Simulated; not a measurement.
# Simulated STM of Ir(100)-p(2x2)-S, hollow site, part 2 of 3

Aim: Tersoff-Hamann images and vacuum spectra of Ir(100)-p(2x2)-S, hollow site.

Plane-wave DFT, PBEsol, built-in PAW (the session's first sound run).

So far. Step 2 (Relaxing the slab): The work function of the upper face is 5.30 eV.

## 3. Images and spectra

This step: plane-wave DFT, PBEsol, built-in PAW; Tersoff-Hamann images.

In the Tersoff-Hamann model the current follows the density of the states between the Fermi level and the bias, at the tip's place. That density is a faint tail, so the mesh is dense, empty bands are added and converged tightly, and narrow windows give the spectrum.

Contents of input.yaml:

```yaml
crystal:
  lattice:
    - [5.4305800795, 0.0, 0.0]
    - [0.0, 5.4305800795, 0.0]
    - [0.0, 0.0, 24.3747024494]
  atoms:
    - { symbol: Ir, position: [0.25, 0.25, 0.3487222056] }
    - { symbol: Ir, position: [0.25, 0.75, 0.3487222056] }
    - { symbol: Ir, position: [0.75, 0.25, 0.3487222056] }
    - { symbol: Ir, position: [0.75, 0.75, 0.3487222056] }
    - { symbol: Ir, position: [0.0, 0.0, 0.427492398] }
    - { symbol: Ir, position: [0.0, 0.5, 0.427492398] }
    - { symbol: Ir, position: [0.5, 0.0, 0.427492398] }
    - { symbol: Ir, position: [0.5, 0.5, 0.427492398] }
    - { symbol: Ir, position: [0.25, 0.25, 0.5047737742] }
    - { symbol: Ir, position: [0.25, 0.75, 0.5060806866] }
    - { symbol: Ir, position: [0.75, 0.25, 0.5060806866] }
    - { symbol: Ir, position: [0.75, 0.75, 0.5063565929] }
    - { symbol: Ir, position: [-0.0012335631, -0.0012335631, 0.5826211049] }
    - { symbol: Ir, position: [-0.0012335631, 0.5012335631, 0.5826211049] }
    - { symbol: Ir, position: [0.5012335631, -0.0012335631, 0.5826211049] }
    - { symbol: Ir, position: [0.5012335631, 0.5012335631, 0.5826211049] }
    - { symbol: S, position: [0.25, 0.25, 0.6393889471] }
kpoints:
  mp_grid: { grid: [12, 12, 1] }
hamiltonian:
  xc: pbesol
scf:
  occupations: { method: fermi_dirac, width: 0.05 }
  convergence: { dr2_threshold: 1.0e-09 }
  n_extra_bands: 33
efield:
  axis: 3
  dipole_correction: true
  ramp_position: 0.97
  ramp_width: 0.06
output:
  band_densities:
    - { e_range: [-0.1, 0] }
    - { e_range: [-0.5, 0] }
    - { e_range: [-1.0, 0] }
    - { e_range: [0, 0.1] }
    - { e_range: [0, 0.5] }
    - { e_range: [0, 1.0] }
    - { e_range: [-2.0, -1.8] }
    - { e_range: [-1.8, -1.6] }
    - { e_range: [-1.6, -1.4] }
    - { e_range: [-1.4, -1.2] }
    - { e_range: [-1.2, -1.0] }
    - { e_range: [-1.0, -0.8] }
    - { e_range: [-0.8, -0.6] }
    - { e_range: [-0.6, -0.4] }
    - { e_range: [-0.4, -0.2] }
    - { e_range: [-0.2, 0.0] }
    - { e_range: [0.0, 0.2] }
    - { e_range: [0.2, 0.4] }
    - { e_range: [0.4, 0.6] }
    - { e_range: [0.6, 0.8] }
    - { e_range: [0.8, 1.0] }
    - { e_range: [1.0, 1.2] }
    - { e_range: [1.2, 1.4] }
    - { e_range: [1.4, 1.6] }
    - { e_range: [1.6, 1.8] }
    - { e_range: [1.8, 2.0] }
  band_residual_tolerance: 0.0001
  dos: { projected: true, e_range: [-5, 4] }
  write_potential: true
  write_density: true
  volumetric_format: npy
```

Command:

```
$ dft run input.yaml --threads 4 --pin off --max-ram 6144MiB --backend cpu --events-out ev --progress --plain --runs-dir out
```

Numbers of over 12 decimals in the logs are rounded to 6 here.

Output:

```text
[...]
Crystal: 17 atoms, lattice volume = 718.839 Å³
Basis set: ecut = 420 eV, 13997 PW (Γ)
Bands: 172, of which v1, the nominal top of the filled ones, is band 139 counted from 1 (138 counted from 0)
Symmetry: 8 space group operations
[...]
k-points: 28 of 144
[...]
SCF iter   1: F=—  HF=-189660.292173 eV  |F-HF|=—  |Δ(HF+E_count)|=         —  Δρ=8.94e-3  dr2=3.30e0  ethr=1.77e-3  p=0.085 e·Å  D=2.13e-2 V/Å  ΔV_dip=-0.52 eV  dr2_dipole=3.37e-2  V_vac-E_F(+/−)=4.76/5.28 eV  ⟨swp⟩=8.1  Hψ=20601  notcnv=0  defer=242
[...]
SCF iter  12: F=-189660.129745 eV  HF=-189660.129745 eV  |F-HF|=8.73e-11  |Δ(HF+E_count)|=   1.31e-9  Δρ=9.94e-8  dr2=1.21e-10  ethr=1.00e-12  p=0.058 e·Å  D=1.46e-2 V/Å  ΔV_dip=-0.36 eV  dr2_dipole=1.35e-11  V_vac-E_F(+/−)=5.30/5.66 eV  ⟨swp⟩=24.2  Hψ=20315  notcnv=0
SCF 1 converged in 12 iterations: F = -189660.129745 eV  dr2 = 1.21e-10
[...]
NSCF: frozen V_eff on 1 k-points
efield: sawtooth ramp at fractional position 0.9700 (kept from the solve that this one continues, or follows in the run), width 0.0600; the density the first Hamiltonian is built on has a dipole p = 0.058 e·Å; the dipole correction subtracts the counter field D = 1.46e-2 V/Å, which shifts the + side's vacuum level by -0.36 eV against the − side's; the planar-averaged density in the ramp window peaks in size at 3.1e-6 e/Å³
[...]
SCF converged after 12 iterations
Free energy (F): -189660.129745 eV
[...]
Internal energy: -189659.961156 eV  (E = F + TS)
E sigma→0 (E₀):  -189660.045450 eV
Entropy (-TS):   -0.168589 eV (-9.917 meV/atom)
Fermi energy:    4.608041 eV
Dipole field:    D = 0.014575 V/Å  (p = 0.057898 e·Å, saw-weighted, corrected)
Work function:   Φ+ = 5.3019 eV   Φ− = 5.6572 eV
[...]
--- Band table (eV; the first three rows and the last of 28) ---
  k-point 0: bands = [... 135 lower, 4.9529, 5.0273, 5.0273, 5.0899, 5.1497, 5.3175, 5.3301, 5.3863, ... 29 higher]
  k-point 1: bands = [... 135 lower, 4.8205, 4.9487, 5.0338, 5.1349, 5.1456, 5.1834, 5.2675, 5.2699, ... 29 higher]
  k-point 2: bands = [... 135 lower, 4.7301, 4.8000, 4.8544, 4.9666, 4.9923, 5.0300, 5.1972, 5.2034, ... 29 higher]
  k-point 27: bands = [... 135 lower, 3.3691, 3.3806, 3.4865, 3.4865, 4.1573, 4.1962, 4.2004, 4.2004, ... 29 higher]
--- Band densities, each state counted as filled ---
  window                                       electrons  max residual (eV)  cut levels
  e_range: [-0.1, 0]                            2.055556             3.3e-6           0
  e_range: [-0.5, 0]                           10.416667             3.3e-6           0
  e_range: [-1, 0]                             19.972222             3.3e-6           0
  e_range: [0, 0.1]                             1.958333             8.7e-6           0
  e_range: [0, 0.5]                             9.152778             1.8e-5           0
  e_range: [0, 1]                              20.930556             3.4e-5           0
  e_range: [-2, -1.8]                           4.083333             2.0e-6           0
  e_range: [-1.8, -1.6]                         3.152778             2.0e-6           0
  e_range: [-1.6, -1.4]                         4.222222             2.0e-6           0
  e_range: [-1.4, -1.2]                         4.152778             2.1e-6           0
  e_range: [-1.2, -1]                           4.736111             2.2e-6           0
  e_range: [-1, -0.8]                           3.958333             2.0e-6           0
  e_range: [-0.8, -0.6]                         3.277778             2.2e-6           0
  e_range: [-0.6, -0.4]                         3.958333             1.8e-6           0
  e_range: [-0.4, -0.2]                         4.958333             2.2e-6           0
  e_range: [-0.2, 0]                            3.819444             3.3e-6           0
  e_range: [0, 0.2]                             4.013889             1.1e-5           0
  e_range: [0.2, 0.4]                           3.319444             1.2e-5           0
  e_range: [0.4, 0.6]                           3.666667             2.7e-5           0
  e_range: [0.6, 0.8]                           4.500000             3.4e-5           0
  e_range: [0.8, 1]                             5.430556             3.4e-5           0
  e_range: [1, 1.2]                             3.152778             2.7e-5           0
  e_range: [1.2, 1.4]                           2.152778             2.6e-5           0
  e_range: [1.4, 1.6]                           1.638889             2.0e-5           0
  e_range: [1.6, 1.8]                           1.875000             2.5e-5           0
  e_range: [1.8, 2]                             0.902778             3.5e-5           0
```

Elapsed: 4.1 min, on 4 threads of Arm Neoverse V1, shared host; peak memory 4.8 GiB; 16 min of CPU time.

In the SCF lines HF is the Harris–Foulkes energy and dr2 the Hartree energy of the density residual, in eV; the loop may stop once dr2 is under the threshold and the program's other checks hold. Hψ counts applications of the Hamiltonian.

This step gave:

- energy at zero smearing: -189660.0455 eV
- work function, upper face: 5.302 eV
- dipole along the normal: 0.05790 e·Å
- decay constant at -0.1 V: 1.339 Å⁻¹
- decay constant at -0.5 V: 1.359 Å⁻¹
- decay constant at -1 V: 1.405 Å⁻¹
- decay constant at +0.1 V: 1.389 Å⁻¹
- decay constant at +0.5 V: 1.352 Å⁻¹
- decay constant at +1 V: 1.285 Å⁻¹
- step between the vacuum levels: -0.3552 eV

Tip height over the top atom over a1 and a2. Constant current at the density 6.802e-06 e/Å^3, sample bias +0.5 V.

Ten even steps from '0' (2.49 Å) to '9' (3.45 Å):
```
34445554443332222233
33333333333332222233
22221112222222222222
22110001122222222222
22100000122222222222
22110001122222222222
22221112222222222222
33333333333332222233
34445554443332222233
45566666554332222233
56677777665432222234
56788888765432111234
67889998876432101234
67899999876531000135
67899999876531000135
67899999876531000135
67889998876432101234
56788888765432111234
56677777665432222234
45566666554332222233
```
Columns: a1 from 0 to 0.95; rows upwards: a2 from 0 to 0.95.

Tip height over the top atom over a1 and a2. Constant current at the density 1.049e-07 e/Å^3, sample bias +1 V.

Ten even steps from '0' (4.85 Å) to '9' (5.25 Å):
```
23344444332111000111
12222222221110000011
11111111111100000001
00000000000000000000
00000000000000000000
00000000000000000000
11111111111100000001
12222222221110000011
23344444332111000111
34455555443211000112
45667776654321000123
46778887764321000123
56789998765421000124
57899999875421000124
57899999875421000124
57899999875421000124
56789998765421000124
46778887764321000123
45667776654321000123
34455555443211000112
```
Columns: a1 from 0 to 0.95; rows upwards: a2 from 0 to 0.95.

Tip height over the top atom over a1 and a2. Constant current at the density 7.457e-09 e/Å^3, sample bias -0.1 V.

Values in Å, 12 rows by 16 columns, each cell a mean:
```
4.91 4.96 5.00 5.02 5.03 5.02 4.99 4.95 4.90 4.84 4.80 4.77 4.75 4.77 4.81 4.85
4.84 4.88 4.91 4.93 4.94 4.93 4.91 4.87 4.83 4.79 4.75 4.72 4.71 4.72 4.75 4.79
4.80 4.84 4.86 4.88 4.88 4.88 4.86 4.83 4.79 4.76 4.72 4.70 4.69 4.70 4.73 4.76
4.82 4.86 4.89 4.90 4.91 4.90 4.88 4.85 4.81 4.77 4.73 4.71 4.70 4.71 4.74 4.78
4.88 4.93 4.96 4.99 4.99 4.98 4.96 4.92 4.87 4.82 4.78 4.75 4.74 4.75 4.78 4.83
4.97 5.02 5.06 5.09 5.10 5.08 5.06 5.01 4.95 4.89 4.84 4.80 4.78 4.80 4.84 4.90
5.05 5.11 5.16 5.19 5.20 5.19 5.15 5.11 5.03 4.96 4.90 4.85 4.83 4.86 4.91 4.97
5.11 5.17 5.22 5.25 5.26 5.25 5.22 5.16 5.08 5.01 4.94 4.88 4.87 4.89 4.95 5.02
5.13 5.20 5.25 5.28 5.29 5.28 5.24 5.19 5.11 5.03 4.96 4.90 4.88 4.91 4.97 5.04
5.12 5.19 5.24 5.27 5.28 5.27 5.23 5.18 5.10 5.02 4.95 4.89 4.87 4.90 4.96 5.03
5.08 5.14 5.19 5.22 5.23 5.21 5.18 5.13 5.05 4.98 4.91 4.86 4.85 4.87 4.92 4.99
5.01 5.06 5.11 5.14 5.15 5.13 5.10 5.06 4.99 4.92 4.86 4.82 4.81 4.83 4.87 4.93
```
Columns: a1 from 0 to 0.95; rows upwards: a2 from 0 to 0.95.

Tip height over the top atom over a1 and a2. Constant current at the density 8.899e-06 e/Å^3, sample bias -0.5 V.

Ten even steps from '_' (2.58 Å) to '@' (3.47 Å):
```
::----==========----::::..............::
::::::::::::::::::::::..................
........................................
......__________........................
....______________............__........
......__________........................
........................................
::::::::::::::::::::::..................
::----==========----::::..............::
--==++++******++++==--::::..........::::
==++**##########**++==--::..........::--
++**##%%%%%%%%%%##**++--::....__....::--
++##%%%%@@@@@@%%%%##++==::..______..::==
**##%%@@@@@@@@@@%%##**==::..______..::==
**##%%@@@@@@@@@@%%##**==::..______..::==
**##%%@@@@@@@@@@%%##**==::..______..::==
++##%%%%@@@@@@%%%%##++==::..______..::==
++**##%%%%%%%%%%##**++--::....__....::--
==++**##########**++==--::..........::--
--==++++******++++==--::::..........::::
```
Columns: a1 from 0 to 0.95; rows upwards: a2 from 0 to 0.95.

Density over a1 and a2. Constant height 5 Å over the top atom, sample bias +1 V.

Ten even steps from '_' (0.74 × 1e-7 e/Å³) to '@' (2.09 × 1e-7 e/Å³):
```
....::::::::::::::......______________..
__..................____________________
________________________________________
________________________________________
________________________________________
________________________________________
________________________________________
__..................____________________
....::::::::::::::......______________..
::::----======----::::..______________..
::--==++++++++++==--::....__________....
--==++**######**++==--::..__________..::
--++**##%%%%%%##**++--::..__________..::
==++##%%@@@@@@%%##++==::..__________..::
==++##%%@@@@@@%%##++==::..__________..::
==++##%%@@@@@@%%##++==::..__________..::
--++**##%%%%%%##**++--::..__________..::
--==++**######**++==--::..__________..::
::--==++++++++++==--::....__________....
::::----======----::::..______________..
```
Columns: a1 from 0 to 0.95; rows upwards: a2 from 0 to 0.95.

Local density of states 4 A over the top atom against energy, zero at the Fermi level; values in e/(Å³ eV):

| energy (eV) | mean over the cell | over S (atom 17) | over Ir (atom 13) |
| --- | --- | --- | --- |
| -1.90 | 6.1e-7 | 1.7e-6 | 5.6e-7 |
| -1.70 | 3.1e-7 | 9.4e-7 | 2.7e-7 |
| -1.50 | 4.4e-7 | 1.1e-6 | 4.1e-7 |
| -1.30 | 9.3e-7 | 2.7e-6 | 8.2e-7 |
| -1.10 | 1.0e-6 | 3.0e-6 | 9.0e-7 |
| -0.90 | 6.3e-7 | 2.0e-6 | 5.2e-7 |
| -0.70 | 4.9e-7 | 1.8e-6 | 4.0e-7 |
| -0.50 | 9.4e-7 | 3.5e-6 | 7.5e-7 |
| -0.30 | 1.5e-6 | 5.0e-6 | 1.3e-6 |
| -0.10 | 1.1e-6 | 2.8e-6 | 9.4e-7 |
| -0.05 | 1.1e-6 | 3.1e-6 | 9.3e-7 |
| 0.05 | 9.4e-7 | 3.4e-6 | 7.5e-7 |
| 0.10 | 9.3e-7 | 2.9e-6 | 8.2e-7 |
| 0.30 | 7.7e-7 | 2.2e-6 | 7.1e-7 |
| 0.50 | 1.2e-6 | 3.0e-6 | 1.1e-6 |
| 0.70 | 1.8e-6 | 5.5e-6 | 1.5e-6 |
| 0.90 | 2.0e-6 | 3.6e-6 | 1.9e-6 |
| 1.10 | 2.1e-6 | 4.7e-6 | 2.0e-6 |
| 1.30 | 3.6e-6 | 8.3e-6 | 3.4e-6 |
| 1.50 | 4.3e-6 | 7.9e-6 | 4.2e-6 |
| 1.70 | 3.5e-6 | 6.5e-6 | 3.7e-6 |
| 1.90 | 3.4e-6 | 4.0e-6 | 3.4e-6 |

States from 0 to 1 eV. Table of planar mean of the window's density by height over the top atom:

| height over the top atom (Å) | planar mean of the window's density (e/Å³) |
| --- | --- |
| 1.50 | 9.7e-4 |
| 1.75 | 5.0e-4 |
| 2.00 | 2.5e-4 |
| 2.25 | 1.3e-4 |
| 2.50 | 6.7e-5 |
| 2.75 | 3.4e-5 |
| 3.00 | 1.8e-5 |
| 3.25 | 9.3e-6 |
| 3.50 | 4.8e-6 |
| 3.75 | 2.5e-6 |
| 4.00 | 1.3e-6 |
| 4.25 | 7.0e-7 |
| 4.50 | 3.7e-7 |
| 4.75 | 2.0e-7 |
| 5.00 | 1.0e-7 |
| 5.25 | 5.6e-8 |
| 5.50 | 3.0e-8 |
| 5.75 | 1.6e-8 |
| 6.00 | 8.9e-9 |
| 6.25 | 4.9e-9 |
| 6.50 | 2.7e-9 |
| 6.75 | 1.5e-9 |
| 7.00 | 8.1e-10 |

Projected DOS per atom over height of the atomic layer and energy from the Fermi level. Layers: Ir4 Ir4 Ir4 Ir4 S from below.

Ten even steps from '_' (0.13 states/eV) to '@' (2.13 states/eV), each cell a mean:
```
__________
________..
__________
________..
__________
......::::
::::::::..
**##**==..
==++++==__
**====++__
%%====**__
##----++__
##==--**__
**==--**__
@@====**__
##--::**__
++::::++::
**++++**::
**%%@@##::
--======::
==++++--::
====++==::
```
Columns: height of the atomic layer (Å) from 8.5 to 15.6 (not evenly spaced); rows upwards: energy from the Fermi level (eV) from -4.97 to 3.92.

Band density in the ca plane at fractional y = 0.250, with atoms of Ir and S within 0.2 Å of it.

Ten steps, logarithmic in the rise over the least value, from '0' (0.00 × 1e-2 Å⁻³) to '9' (8.67 × 1e-2 Å⁻³), each cell a mean:
```
12344432222112344212222110000000000000000000
23567764211124676422222110000000000000000000
24788886300136777642111100000000000000000000
35788886300136777642011100000000000000000000
24677775211125777532111110000000000000000000
13455542122113565322222110000000000000000000
12333321222111233212221110000000000000000000
23444431122112344211211111100000000000000000
34677764211124676421112223321000000000000000
36888897400146777631012224431000000000000000
46898998410147777641012214531000000000000000
35788886301135777531112234421000000000000000
24556642112113565311111222210000000000000000
12333321122101233212211111000000000000000000
```
Columns run along c (16.0 Å, from fractional 0.28 to 0.94 of the cell), rows up along a (5.4 Å). Atoms in or near the plane, at fractional coordinates: Ir at (0.35, 0.25), Ir at (0.35, 0.75), Ir at (0.50, 0.25), Ir at (0.51, 0.75), S at (0.64, 0.25).

Band density in the ca plane at fractional y = 0.250, with atoms of Ir and S within 0.2 Å of it.

Ten steps, logarithmic in the rise over the least value, from '0' (0.00 Å⁻³) to '9' (0.34 Å⁻³), each cell a mean:
```
23454432233212344222222210000000000000000000
34677774212224676422222110000000000000000000
35788997311136777631111110000000000000000000
35899997310136777641111110000000000000000000
35788886311135777532122110000000000000000000
24566653222223565322222210000000000000000000
23444321233211233212222211000000000000000000
23455432233212444212221222110000000000000000
35677775212235676422212334321000000000000000
36899997300147887742113335532000000000000000
46899997400158888752113315542000000000000000
35788886311146787632113334431000000000000000
24566653222223565322222223211000000000000000
23444321233211233212222111100000000000000000
```
Columns run along c (16.0 Å, from fractional 0.28 to 0.94 of the cell), rows up along a (5.4 Å). Atoms in or near the plane, at fractional coordinates: Ir at (0.35, 0.25), Ir at (0.35, 0.75), Ir at (0.50, 0.25), Ir at (0.51, 0.75), S at (0.64, 0.25).

Band density in the ca plane at fractional y = 0.250, with atoms of Ir and S within 0.2 Å of it.

Ten steps, logarithmic in the rise over the least value, from '0' (0.00 Å⁻³) to '9' (0.63 Å⁻³), each cell a mean:
```
23455532233212344222332211000000000000000000
34677764222234676422232210000000000000000000
36898997411246777641111110000000000000000000
46899998410247777741111110000000000000000000
35788886311235777532222110000000000000000000
24566653222223565322332210000000000000000000
23444422233211233212332211000000000000000000
23455532223212344212221222210000000000000000
35677775212235676432222334421000000000000000
36898997410257777742113335542000000000000000
46899998410257888752013315642100000000000000
35788886311246777632113335531000000000000000
24566653222223565322222223321000000000000000
23444422233211233212322111100000000000000000
```
Columns run along c (16.0 Å, from fractional 0.28 to 0.94 of the cell), rows up along a (5.4 Å). Atoms in or near the plane, at fractional coordinates: Ir at (0.35, 0.25), Ir at (0.35, 0.75), Ir at (0.50, 0.25), Ir at (0.51, 0.75), S at (0.64, 0.25).

By hand: a state at energy E under a flat barrier decays with κ = 0.512 √(barrier in eV) Å⁻¹. For the window at +0.1 V the mean barrier is 5.30 − (+0.05) = 5.25 eV, so κ = 1.17 Å⁻¹ for states at the zone centre; the fit gives 1.39 Å⁻¹. It is larger, as for states with momentum along the surface, which decay faster.

Over the biases and setpoints the corrugation runs from 0.40 to 1.3 Å.

(Continued in part 3 of 3.)

[Logs are printed without paths, hosts, clocks, repeated set-up lines and the standing remarks that a program may print on its own settings, such as how far it seeks lower states.]

[Hosts, paths, dates, database ids (printed as entryN), source tags and the programs' standing remarks are cut or masked in the printed files.]
